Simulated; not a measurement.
# Is the response still linear at 0.4 V/Å? puckered GeS 3 layers, AB

The dipole of a slab grows in proportion to a weak field along its normal. Does the weak-field slope carry to a strong field?

How it was computed: unnamed code, plane waves with PAW datasets (the program's set soft_2), PBE-D3(BJ); atoms held at their relaxed places, 18 Å of vacuum, dipole correction, cell area 15.88 Å², 10×12 k-points, smearing 0.02585 eV. Without field the slab has a gap of 1.29 eV.

```
  run  field (V/Å)  dipole (e·Å)
run 1        −0.10      −0.12867
run 2        −0.05      −0.06435
run 3         0.00       0.00000
run 4         0.05       0.06434
run 5         0.10       0.12867
run 6         0.40             ?
```

Q: Estimate the withheld value from the rows shown.

A least-squares line through the 5 rows shown has slope 1.286740 and intercept −0.000002; no row lies more than 0.00001 e·Å off it. A perfect conductor with that slope would be 180.95 × 1.28674 / 15.88 = 14.66 Å thick. At 0.40 it gives 1.286740 × 0.40 + (−0.000002) = 0.51469 e·Å, beyond the rows fitted. Rounding and scatter of the rows alone allow about ±0.00004 e·Å there.

The run itself gives 0.51503 e·Å: a miss of +0.00034 e·Å. That is under 1 % of the induced dipole, so the response is still linear.

Caveats: Ions are held, so this is the electronic response. Of the series that stay linear within 1 %, this collection keeps about one in seven, and it keeps all that bend.

Wall times in the study that this comes from, which may hold more runs than are used here (PBE-D3(BJ), GeS, 12 atoms, cutoff 420 eV), all on 4 threads of Intel Xeon at 2.50GHz (Skylake/Cascade Lake), shared host:

| run | k-mesh | runs | wall time |
| --- | --- | --- | --- |
| cell relaxation | 8×8×1 | 1 | 9 min |
| SCF, bands and DOS | 10×12×1 | 1 | 2.4 min |
| SCF and bands | 10×12×1 | 10 | 2.5 to 2.7 min each |

[Logs are printed without paths, hosts, clocks, repeated set-up lines and the standing remarks that a program may print on its own settings, such as how far it seeks lower states.]
